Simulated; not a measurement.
# Photoemission of amorphous HfO2, part 6 of 7

Wanted: XPS lines and valence band of amorphous HfO2, from a random start taken through short hot and cool dynamics. Spin–orbit coupling is left out of the bands throughout.

DFT, LDA, plane-wave PAW, scalar-relativistic; PAW set soft_1.

So far, gap on the k-mesh (eV): step 3 (dynamics at 3500 K) 1.32.

### 7. Valence states

First the ground state, then the DOS by atom and shell, which the cross sections turn into spectra.

File input.yaml:

```yaml
crystal:
  lattice:
    - [7.9334639044, 0.0, 0.0]
    - [0.0, 7.9334639044, 0.0]
    - [0.0, 0.0, 7.9334639044]
  atoms:
    - { symbol: Hf, position: [0.7009921275, 0.791587135, 0.784621604] }
    - { symbol: Hf, position: [-0.0498039008, 0.0672791552, 0.4564335169] }
    - { symbol: Hf, position: [0.1402397339, 0.8174244817, 0.744572303] }
    - { symbol: Hf, position: [0.867537547, 1.0825902443, 0.0494234373] }
    - { symbol: Hf, position: [0.6869204692, 0.4606105988, 0.4091350746] }
    - { symbol: Hf, position: [0.1799632117, 0.3836731754, 0.7751776373] }
    - { symbol: Hf, position: [0.4385627601, 0.7751561208, 0.1094646102] }
    - { symbol: Hf, position: [0.4358583231, 0.099163369, 0.4980710987] }
    - { symbol: Hf, position: [0.5820024719, 0.4261304503, 0.8558785596] }
    - { symbol: Hf, position: [0.9582914147, 0.6846690911, 1.1006227896] }
    - { symbol: Hf, position: [0.2660847889, 0.1525069803, 0.1062009401] }
    - { symbol: Hf, position: [0.1575689908, 0.4676030193, 0.3846675778] }
    - { symbol: O, position: [0.261820358, 0.9236283493, 0.9635253022] }
    - { symbol: O, position: [-0.230485783, 0.5862793626, 0.9609717962] }
    - { symbol: O, position: [0.197122245, 0.6450631965, 0.2027166671] }
    - { symbol: O, position: [0.0471813759, 0.2984855364, 0.5619504821] }
    - { symbol: O, position: [-0.2951899232, 0.2502244402, 0.9802485451] }
    - { symbol: O, position: [0.5581526057, -0.0624029225, 0.6386496828] }
    - { symbol: O, position: [0.4045635699, 0.9879036031, 0.259263669] }
    - { symbol: O, position: [0.7144628788, 0.2009975505, 0.4294515198] }
    - { symbol: O, position: [0.9077736494, 0.5218494347, 0.3068318525] }
    - { symbol: O, position: [0.4208090087, 0.3097613946, 0.6589628781] }
    - { symbol: O, position: [0.3384158671, 0.2979256107, 0.3246159591] }
    - { symbol: O, position: [0.0657126959, 0.2019914023, -0.0824815917] }
    - { symbol: O, position: [0.0959098662, 0.5962321022, 0.8875879986] }
    - { symbol: O, position: [0.0431041635, 1.1847625622, 0.2339466322] }
    - { symbol: O, position: [0.2041197066, -0.0010957238, 0.5628858019] }
    - { symbol: O, position: [0.6419908102, 0.9084470749, 1.0088389908] }
    - { symbol: O, position: [0.4693641361, 0.6581521071, -0.1212922211] }
    - { symbol: O, position: [-0.0927119366, -0.09486048, 0.247161125] }
    - { symbol: O, position: [-0.0884403722, -0.1289502624, 0.6164697856] }
    - { symbol: O, position: [0.5500459072, 0.6062913196, 0.2680770124] }
    - { symbol: O, position: [0.3582552186, 0.3400742227, -0.0327797096] }
    - { symbol: O, position: [0.198640059, 0.6008236858, 0.590822545] }
    - { symbol: O, position: [-0.0629788469, 0.8753094102, 0.9124930391] }
    - { symbol: O, position: [0.6863511352, 0.5509374889, 0.6394156732] }
kpoints:
  mp_grid: { grid: [2, 2, 2] }
scf:
  occupations: { method: fermi_dirac, width: 0.03 }
  n_extra_bands: 26
hamiltonian:
  xc: lda
  pseudopotentials: { kind: paw, paw: { folder: soft_1 }, xc_functional: pbe }
output:
  forces: true
  stress: true
  dos:
    projected:
      site_lists:
        Hf: [0, 1, 2, 3, 4, 5, 6, 7, 8, 9, 10, 11]
        O: [12, 13, 14, 15, 16, 17, 18, 19, 20, 21, 22, 23, 24, 25, 26, 27, 28, 29, 30, 31, 32, 33, 34, 35]
    de: 0.05
    e_range: [-30, 12]
    method: { smearing: { sigma: 0.15, scheme: gaussian } }
  write_density: true
  write_potential: true
  elf: true
  volumetric_format: npy
```

The run is started by

```
dft run input.yaml --threads 8 --pin off --max-ram 23552MiB --backend cpu --events-out ev --progress --plain --runs-dir out
```

Numbers of over 12 decimals in the logs are rounded to 6 here.

The log of the run:

```text
[...]
Crystal: 36 atoms, lattice volume = 499.331 Å³
Basis set: ecut = 420 eV, 9771 PW (Γ)
Bands: 254, of which v1, the nominal top of the filled ones, is band 228 counted from 1 (227 counted from 0)
Symmetry: 1 space group operations
[...]
k-points: 8
[...]
SCF iter   1: F=—  HF=-199128.220211 eV  |F-HF|=—  |Δ(HF+E_count)|=         —  Δρ=8.98e-2  dr2=3.75e1  ethr=3.10e-3  ⟨swp⟩=5.9  Hψ=6561  notcnv=0  defer=42
[...]
SCF iter  14: F=-199115.494624 eV  HF=-199115.494624 eV  |F-HF|=2.01e-8  |Δ(HF+E_count)|=   1.54e-8  Δρ=2.22e-6  dr2=2.33e-8  ethr=2.19e-11  ⟨swp⟩=9.8  Hψ=16893  notcnv=0
SCF 1 converged in 14 iterations: F = -199115.494624 eV  dr2 = 2.33e-8
[...]
SCF converged after 14 iterations
Free energy (F): -199115.494624 eV
[...]
Internal energy: -199115.494624 eV  (E = F + TS)
E sigma→0 (E₀):  -199115.494624 eV
Fermi energy:    11.367853 eV
[...]
--- Forces (eV/Å), atoms counted from 1 ---
  atom   1  Hf    -0.00015476    -0.01601289     0.01228032
  atom   2  Hf    -0.00613334     0.01449098    -0.00454598
  atom   3  Hf    -0.00320375    -0.01724189     0.00388299
  atom   4  Hf     0.00555120     0.01226245    -0.00839062
  atom   5  Hf     0.01045833     0.00978826    -0.00420519
  atom   6  Hf    -0.00583714     0.00780410    -0.00633124
  atom   7  Hf    -0.00480355    -0.02403863     0.00835542
  atom   8  Hf     0.00545350     0.02595663    -0.00640684
  atom   9  Hf     0.00148888     0.00450444     0.00019240
  atom  10  Hf     0.01130552    -0.01601111     0.02112005
  atom  11  Hf     0.00158233     0.01230944    -0.00261123
  atom  12  Hf     0.00594144     0.01854420    -0.00051317
  atom  13  O      0.00175358     0.00187048    -0.00425351
  atom  14  O     -0.00867472     0.00489002    -0.00944245
  atom  15  O      0.00149943    -0.00242317    -0.00763016
  atom  16  O     -0.00306822    -0.00928508     0.00008098
  atom  17  O      0.00274910     0.00187780     0.00267786
  atom  18  O     -0.00462691    -0.00380446    -0.00481369
  atom  19  O      0.00051323    -0.00055854     0.00341897
  atom  20  O      0.00127006    -0.01556995     0.00159471
  atom  21  O     -0.01035027    -0.00812017    -0.00256831
  atom  22  O      0.00116731    -0.00591132    -0.00240073
  atom  23  O      0.00159597    -0.01471698    -0.00385100
  atom  24  O     -0.00547433    -0.00533722     0.01091444
  atom  25  O      0.00149692     0.00910073    -0.00094426
  atom  26  O     -0.00417741    -0.00453282    -0.00181937
  atom  27  O      0.00378289    -0.00071609    -0.00350439
  atom  28  O      0.00210705     0.00343641    -0.00299769
  atom  29  O      0.00296279     0.00301284     0.00175847
  atom  30  O      0.00090698     0.00393652     0.00039218
  atom  31  O     -0.00221502    -0.00305563     0.00169800
  atom  32  O     -0.00126394     0.00526260    -0.00957498
  atom  33  O      0.00215436    -0.00197946     0.00357970
  atom  34  O     -0.00248106     0.00300180     0.00582536
  atom  35  O     -0.00337659     0.00255626    -0.00250016
  atom  36  O      0.00009815     0.00466112     0.01152909
  max |Σ_I F_I| component: 4.83e-5 eV/Å
--- Stress (GPa, compression-positive) ---
      -11.801557      -1.234530      -1.737117
       -1.234530     -12.975693      -0.349158
       -1.737117      -0.349158     -11.003747
  P = ⅓ Tr σ = -11.9270 GPa (-119.270 kbar)
--- Band table (eV; the first three rows and the last of 8) ---
  k-point 0: bands = [... 224 lower, 9.0527, 9.0766, 9.2637, 9.6599, 13.0546, 13.3687, 13.6181, 13.7191, ... 22 higher]
  k-point 1: bands = [... 224 lower, 8.9781, 9.0241, 9.2404, 9.6542, 13.2444, 13.6871, 13.7226, 13.7908, ... 22 higher]
  k-point 2: bands = [... 224 lower, 8.9437, 9.0602, 9.1734, 9.5594, 13.2697, 13.5276, 13.5999, 13.7177, ... 22 higher]
  k-point 7: bands = [... 224 lower, 8.9623, 9.0440, 9.0624, 9.3422, 13.2533, 13.6315, 13.6590, 13.8176, ... 22 higher]
```

Run time: 22 s. Hardware: 8 threads of Arm Neoverse V2, shared host; peak memory 4.1 GiB.

Numbers from this step:

```
pressure                                       : -11.93 GPa
gap on the k-mesh                              : 3.395 eV
zero of energy                                 : valence-band maximum
share of occupied states in no projected shell : 0.0033 of the occupied states in the window
```

The DOS has structure finer than the step of the table below, so its rows give means over 1 eV, whole bins alone (the curve runs from -19.7 to 5.38 eV). Peaks (eV: height): total -16.2: 41.6, -10.5: 329; Hf 4f -10.5: 326; O 2p -1.2: 34.1; Hf 5d -16.2: 5.32, -3.8: 7.53, 5.0: 21.4; Hf 6s -17.7: 1.05, -16.7: 1.70, -4.7: 1.21, 5.0: 1.40.

* holds the states left over by the projection beside any projected weight of its own. DOS against E, zero at the valence-band maximum; means over each step; values in states/eV/cell:

```tsv
E (eV)	total	Hf 4f	O 2p	Hf 5d	Hf 6s	Hf 6p*	O 2s
-19	0	0	0	0	0	0	0
-18	1.86	0.00506	0.0103	0.131	0.345	0.0488	1.31
-17	12.5	0.0491	0.0537	1.23	1.36	0.283	9.47
-16	29.8	0.183	0.0752	3.46	0.800	0.755	24.4
-15	3.92	0.0376	0.00664	0.316	0.0738	0.142	3.33
-14	0	0	0	0	0	0	0
-13	0	0	0	0	0	0	0
-12	0.00451	0.00448	0	0	0	0	0
-11	117	116	0.601	0.0614	0.0286	0.0139	0.105
-10	51.1	50.7	0.243	0.0370	0.0158	0.00762	0.0745
-9	0	0	0	0	0	0	0
-8	0	0	0	0	0	0	0
-7	0	0	0	0	0	0	0
-6	0.150	0.00118	0.104	0.0298	0.0118	0.00169	0.00108
-5	15.8	0.100	10.9	3.53	0.896	0.196	0.150
-4	29.3	0.136	20.9	6.87	0.794	0.412	0.214
-3	30.7	0.178	23.8	5.35	0.584	0.541	0.281
-2	32.1	0.204	27.3	3.37	0.286	0.625	0.268
-1	32.2	0.182	29.5	1.81	0.132	0.506	0.155
0	3.62	0.0129	3.41	0.145	0.00762	0.0397	0.0114
1	0	0	0	0	0	0	0
2	0	0	0	0	0	0	0
3	0.504	3.4e-4	0.0484	0.358	0.0551	0.0193	0.0228
4	15.3	0.00844	1.67	12.0	0.836	0.470	0.319
```

Sums over each group's atoms; a table of it gives point samples, which can step over narrow peaks. The DOS of the group by E, zero at the valence-band maximum; values in states/eV:

```tsv
E (eV)	Hf: Hf 4f	O: O 2p	Hf: Hf 5d	Hf: Hf 6s	O: O 2s
-19	0	0	0	0	0
-18	0.00200	0.00366	0.0447	0.159	0.520
-17	0.0471	0.0546	0.995	1.43	8.81
-16	0.212	0.0821	3.92	0.698	28.4
-15	0.00244	3.6e-4	0.0164	0.00392	0.195
-14	0	0	0	0	0
-13	0	0	0	0	0
-12	0	0	0	0	0
-11	92.3	0.446	0.0429	0.0192	0.0785
-10	1.73	0.00800	0.00198	8.5e-4	0.00468
-9	0	0	0	0	0
-8	0	0	0	0	0
-7	0	0	0	0	0
-6	0	6.8e-5	0	8.2e-6	0
-5	0.106	11.0	3.48	0.978	0.153
-4	0.131	20.7	6.98	0.755	0.197
-3	0.179	23.9	5.35	0.606	0.281
-2	0.200	26.4	3.18	0.268	0.265
-1	0.200	32.2	1.88	0.143	0.164
0	0.0108	3.52	0.149	0.00561	0.0101
1	0	0	0	0	0
2	0	0	0	0	0
3	0	0.00198	0.0161	0.00556	0.00235
4	0.00886	1.69	12.3	0.877	0.328
5	0.0128	3.18	20.7	1.34	0.695
```

This run's widths, added to any smearing of the DOS itself: Gaussian 0.35 eV, Lorentzian 0.1 eV plus 0.05 an eV of depth. Intensity against binding energy, zero at the valence-band maximum; values in % of the maximum within 13 eV:

```tsv
binding energy (eV)	21.2 eV	60 eV	1253.6 eV	1486.7 eV	8047.8 eV
-1	1.52	1.55	0.119	0.120	0.181
0	13.5	13.9	0.203	0.208	0.443
1	94.4	95.6	0.746	0.781	2.51
2	90.6	86.1	0.906	0.977	3.93
3	89.8	78.1	1.09	1.21	5.74
4	84.9	68.5	1.20	1.35	6.79
5	44.7	36.5	0.942	1.02	4.16
6	4.79	4.48	0.720	0.729	1.07
7	1.56	2.17	1.11	1.11	1.24
8	0.845	2.30	2.09	2.09	2.19
9	0.540	4.51	5.52	5.52	5.61
10	-	27.2	37.9	37.9	37.9
11	-	47.6	66.8	66.8	66.9
12	-	6.66	8.51	8.51	8.69
13	-	2.90	2.71	2.71	3.03
14	-	3.03	1.43	1.45	2.15
15	-	8.73	1.36	1.43	4.19
16	-	25.5	2.36	2.58	11.3
17	-	14.7	1.42	1.54	6.88
18	-	4.52	0.580	0.618	2.26
19	-	1.58	0.307	0.319	0.833
```

Maxima picked by a test of local sharpness, so broad peaks and shoulders can be missing; peaks within 0.45 eV of a curve's cut are left out. Valence peaks, by row:

```tsv
photon energy (eV)	binding energy (eV)	height (% of the maximum within 13 eV)	main shell	its share (%)
21.2	3.292	91.05	O 2p	70.43
21.2	1.242	100	O 2p	88.91
60	16.14	26.16	O 2s	87.15
60	10.59	71.04	Hf 4f	96.21
60	1.242	100	O 2p	96.67
1254	10.59	100	Hf 4f	99.95
1487	10.59	100	Hf 4f	99.95
8048	16.19	11.59	O 2s	72.15
8048	10.59	100	Hf 4f	99.7
```

Shapes are the site's partial DOS without matrix elements, which overweights lines from ligand s bands. The intensity by emission energy less the core level's binding energy, zero at the valence-band maximum; read off at these points; values in % of the unpolarised maximum:

```tsv
emission energy less the core level's binding energy (eV)	Hf L-beta5	O K	O K, E along x	O K, E along y	O K, E along z
-19.0	16.0	0.0853	0.0842	0.0847	0.0870
-18.0	21.5	0.130	0.128	0.127	0.135
-17.0	26.8	0.232	0.227	0.224	0.246
-16.0	28.8	0.277	0.278	0.266	0.288
-15.0	26.2	0.186	0.187	0.185	0.185
-14.0	21.9	0.185	0.183	0.185	0.187
-13.0	18.7	0.238	0.233	0.239	0.241
-12.0	17.4	0.396	0.384	0.399	0.406
-11.0	17.9	1.57	1.49	1.58	1.63
-10.0	19.9	1.11	1.07	1.13	1.12
-9.0	24.1	0.647	0.635	0.648	0.657
-8.0	31.2	0.862	0.850	0.858	0.879
-7.0	43.1	1.50	1.48	1.48	1.55
-6.0	60.9	4.27	4.16	4.09	4.56
-5.0	82.2	33.6	35.0	30.8	35.1
-4.0	97.5	63.2	60.7	64.5	64.4
-3.4	100.0	71.8	66.1	80.1	69.1
-3.0	98.5	74.7	72.6	81.0	70.4
-2.0	86.0	85.2	85.2	84.8	85.5
-1.2	71.0	99.8	100	96.2	103
-1.0	67.0	95.7	98.2	90.4	98.6
0.0	48.1	15.1	19.3	15.1	10.9
1.0	33.6	1.90	1.99	1.87	1.86
```

Window up to 5.4 eV. Shell moments, by row:

```tsv
element	shell	occupied states an atom	centre of occupied part (eV)	rms width of occupied part (eV)	centre up to the window's top (eV)	rms width up to the window's top (eV)
Hf	6s	0.4447	-10.1	6.534	-5.982	8.622
Hf	6p*	0.2976	-7.323	6.549	-3.681	7.791
Hf	5d	2.195	-5.864	5.244	-0.1039	6.325
Hf	4f	13.99	-10.61	0.648	-10.61	0.6696
O	2s	1.658	-15.86	2.273	-15.37	3.86
O	2p	4.873	-2.612	1.585	-2.326	2.106
```

Shapes are the site's partial DOS without matrix elements, which overweights lines from ligand s bands. Emission peaks, by row:

```tsv
line	energy (eV)	height (%)
Hf L-beta5	-3.442	100
O K	-1.242	100
O K, E along x	-1.142	100.3
O K, E along y	-3.192	81.57
O K, E along y	-1.242	96.65
O K, E along z	-1.242	103.6
```

Electrostatic potential energy in the bc plane at fractional x = 0.180, with atoms of Hf and O within 0.2 Å of it. With pseudopotentials it is smooth inside the atoms' cores, unlike the true potential.

Ten even steps from '_' (-24 eV) to '@' (16 eV), each cell a mean:
```
@@@@%%%%%%%%%%%%%%%%@@@@@@@@@@@@@@@@@@##++##
@@@@@@@@%%%%%%##****%%%%##**%%@@@@%%%%####%%
@@@@@@@@@@%%**--::::++####++##%%##******%%%%
@@@@@@@@@@##--__..__..**%%%%%%##==....--**%%
@@@@@@@@%%**::..--::__++%%%%%%**..______--##
@@@@@@@@%%##::__......++%%@@%%++____..__::##
@@@@@@@@@@%%++::__..--##%%####**::____..==##
++%%@@@@@@%%##**++++####--..--##++--::==****
__--%%@@@@@@@@%%%%%%%%**______**%%######++__
__..%%@@@@@@@@%%%%%%%%**..__..##@@@@%%%%++__
__==@@@@@@@@@@%%##**++++++==**@@@@@@@@@@##::
%%@@@@@@@@@@@@##==..__..==##@@@@@@@@@@@@@@%%
@@@@@@@@@@@@%%**::__..__..**%%@@@@@@@@@@@@@@
@@@@@@@@@@@@%%**..__--....**%%@@@@@@@@@@@@@@
@@@@@@@@@@@@%%##--______--**%%@@@@@@@@@@@@@@
@@@@@@%%@@@@@@%%**--::--**++==##@@@@@@@@@@@@
@@%%######%%%%%%%%######**____..%%@@@@@@@@@@
%%##++==++##%%%%%%%%%%@@**______##@@@@@@@@@@
%%++--..::++##%%@@@@@@@@%%--..--%%@@@@@@@@@@
##++::__..==##%%@@@@@@@@@@%%%%%%@@@@@@@@@@@@
%%**--::::++##%%@@@@@@@@@@@@@@@@@@@@@@@@@@@@
%%##**++**##%%@@@@@@@@@@@@@@@@@@@@@@@@%%##%%
```
Columns run along b (7.9 Å; values clipped at the 3rd and 97th percentile), rows up along c (7.9 Å). Atoms in or near the plane, at fractional coordinates: Hf at (0.38, 0.78), Hf at (0.47, 0.38), O at (0.65, 0.20), O at (0.00, 0.56), O at (0.60, 0.59).

ELF in the bc plane at fractional x = 0.180, with atoms of Hf and O within 0.2 Å of it. It is the smooth field of the valence electrons, not physical close to the nuclei.

Ten even steps from '0' (0.01) to '9' (0.85), each cell a mean:
```
6113442100147763016899
5125752111169985114788
3025641365248985112355
1014413899526862366421
0001116999822321699840
1100016999711111799951
6520002677326762589733
9851011122279896245348
8972034311388688311388
6972035521278788401697
9961024311237997301699
8741001136853353100378
4310000159995110000134
0000001169996111100000
0001001148984356410000
0012111114643799730000
0012211100127879851000
0122210000159858951000
0255420000158989830000
1267630000024777410232
2145520000000122102676
5112211100011110015898
```
Columns run along b (7.9 Å), rows up along c (7.9 Å). Atoms in or near the plane, at fractional coordinates: Hf at (0.38, 0.78), Hf at (0.47, 0.38), O at (0.65, 0.20), O at (0.00, 0.56), O at (0.60, 0.59).

Valence density in the bc plane at fractional x = 0.180, with atoms of Hf and O within 0.2 Å of it. It is the smooth field of the valence electrons, not physical close to the nuclei.

Values in e/Å³, 12 rows by 16 columns, each cell a mean:
```
 0  0  0  0  0  0  0  0  0  1  0  0  0  0  1  1
 0  0  0  0  1  3  6  2  1  1  1  0  1  1  1  0
 0  0  0  0  1 17 38  9  1  0  0  1  9 16  3  0
 0  0  0  0  0  3  7  2  1  1  1  1  6 12  2  0
 3  1  0  0  0  0  0  0  1  5  4  1  0  1  1  2
 4  1  0  0  0  0  0  0  1  3  2  0  0  0  1  3
 0  0  0  0  0  0  3 13  6  1  0  0  0  0  0  0
 0  0  0  0  0  0  6 28 13  1  0  0  0  0  0  0
 0  0  0  0  0  0  1  2  1  1  2  1  0  0  0  0
 0  0  1  1  0  0  0  0  0  2  6  3  0  0  0  0
 0  1  3  2  0  0  0  0  0  1  1  1  0  0  0  0
 0  0  1  1  0  0  0  0  0  0  0  0  0  0  1  1
```
Columns run along b (7.9 Å), rows up along c (7.9 Å). Atoms in or near the plane, at fractional coordinates: Hf at (0.38, 0.78), Hf at (0.47, 0.38), O at (0.65, 0.20), O at (0.00, 0.56), O at (0.60, 0.59).

The spectra weight each projected shell by its atomic cross section (Dirac–Hartree–Slater) and angular factor, for unpolarised light with the analyser at 54.7° from the beam. Broadening, on top of any smearing of the DOS itself: a Gaussian of 0.35 eV and a Lorentzian of 0.1 eV plus 0.05 times the binding energy (full widths), Fermi edge at 20 K. Curves are cut 10 eV under the photon energy, above any shell that the free atom's threshold puts out of reach, or at the lower edge of the window: 9.5 eV at 21.2 eV, 19.7 eV at 60 eV, 19.7 eV at 1253.6 eV, 19.7 eV at 1486.7 eV and 19.7 eV at 8047.8 eV. A star in tables and legends marks shells that hold the states left over by the projection (0.3 % of the filled ones), a stand-in for orbitals that the files don't project on. Dipole terms alone, which is rough above 3 keV; no background, satellites or final-state effects.

How the area divides among the shells (%):

```tsv
shell	21.2 eV	60 eV	1253.6 eV	1486.7 eV	8047.8 eV
Hf 6s	0.0	0.0	0.1	0.1	2.0
Hf 5d	22.8	5.6	1.6	2.0	12.1
Hf 4f	0.0	17.7	95.1	94.4	74.3
O 2s	0.0	10.2	2.6	2.9	10.8
O 2p	77.1	66.4	0.6	0.6	0.4
```

Cross sections used, in Mb an electron:

```tsv
shell	21.2 eV	60 eV	1253.6 eV	1486.7 eV	8047.8 eV
Hf 6s	0.019	0.012	2.7e-4	2.0e-4	1.0e-5
Hf 5d	4.4	0.33	0.0014	1.0e-3	1.2e-5
Hf 4f	-	0.17	0.013	0.0073	1.2e-5
O 2s	-	0.41	0.0015	9.4e-4	7.3e-6
O 2p	2.7	0.89	1.2e-4	6.3e-5	9.4e-8
```

The largest force component on a free atom is 0.026 eV/Å, so the atoms are at rest for these settings too.

[end of part 6 of 7]

[Logs are printed without paths, hosts, clocks, repeated set-up lines and the standing remarks that a program may print on its own settings, such as how far it seeks lower states.]

[Hosts, paths, dates, database ids (printed as entryN), source tags and the programs' standing remarks are cut or masked in the printed files.]

[Maps of the electrostatic potential energy from the program leave out the sawtooth potential of an applied field or a dipole correction, so their vacuum need not be flat; work functions include it.]
